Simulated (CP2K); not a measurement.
Consider malononitrile at its PBE geometry (Å).

```xyz
7

N    -2.1855    0.9943   -0.0185
C    -1.2153    0.3553   -0.0124
C    -0.0001   -0.4620    0.0073
C     1.2168    0.3533   -0.0051
N     2.1868    0.9928   -0.0161
H    -0.0068   -1.0966    0.9074
H     0.0041   -1.1370   -0.8626
```

Method: CP2K XAS_TDP, all-electron GAPW, PBEh(45%), aug-cc-pVDZ, TDA, GW2X-corrected core level, no relativity.

**Question.** Predict the bright core excitations at the C K edge.

Leading lines: C2 289.22 eV and C3 292.09 eV. The leading line of an atom is its first one with 35 % of the strongest within 2.5 eV of its lowest line over the strength cut. Core ionisation energies at this level: C2 294.81 and C3 295.68 eV.

The first six lines of each atom with a strength over 0.0015:

| atom | energy (eV) | states | strength, one atom | above the computed threshold |
| --- | --- | --- | --- | --- |
| C2 (bonded to C and N), 2 alike | 289.22 | 1 | 0.0517 |  |
|  | 289.33 | 1 | 0.0539 |  |
|  | 291.99 | 1 | 0.0029 |  |
|  | 292.59 | 1 | 0.0099 |  |
|  | 294.03 | 1 | 0.0030 |  |
|  | 295.13 | 1 | 0.0047 | yes |
| C3 (bonded to 2 C and 2 H) | 292.03 | 1 | 0.0082 |  |
|  | 292.09 | 1 | 0.0116 |  |
|  | 292.96 | 1 | 0.0164 |  |
|  | 294.05 | 1 | 0.0176 |  |
|  | 294.32 | 1 | 0.0299 |  |
|  | 294.60 | 1 | 0.0185 |  |

Lines are vertical, at one geometry, with no vibrational structure. GW2X ionisation energies and lines can be off by 1 to 2 eV either way, and a good line position may hide errors that cancel. These values hold no scalar relativity, about 0.1 eV for C 1s. Rydberg lines, and the discretised continuum above threshold, depend on the basis and the box.

Cost of the run (CP2K, core-level spectrum, PBEh(45%), all-electron, C3H2N2, 7 atoms, basis aug-cc-pVDZ): 16 s of wall time on 2 threads of Arm Neoverse V1, shared host.

[Banner, clock and machine lines of the logs are left out without a mark of their own.]

[Logs are printed without paths, hosts, clocks, repeated set-up lines and the standing remarks that a program may print on its own settings, such as how far it seeks lower states.]

[Hosts, paths, dates, database ids (printed as entryN), source tags and the programs' standing remarks are cut or masked in the printed files.]
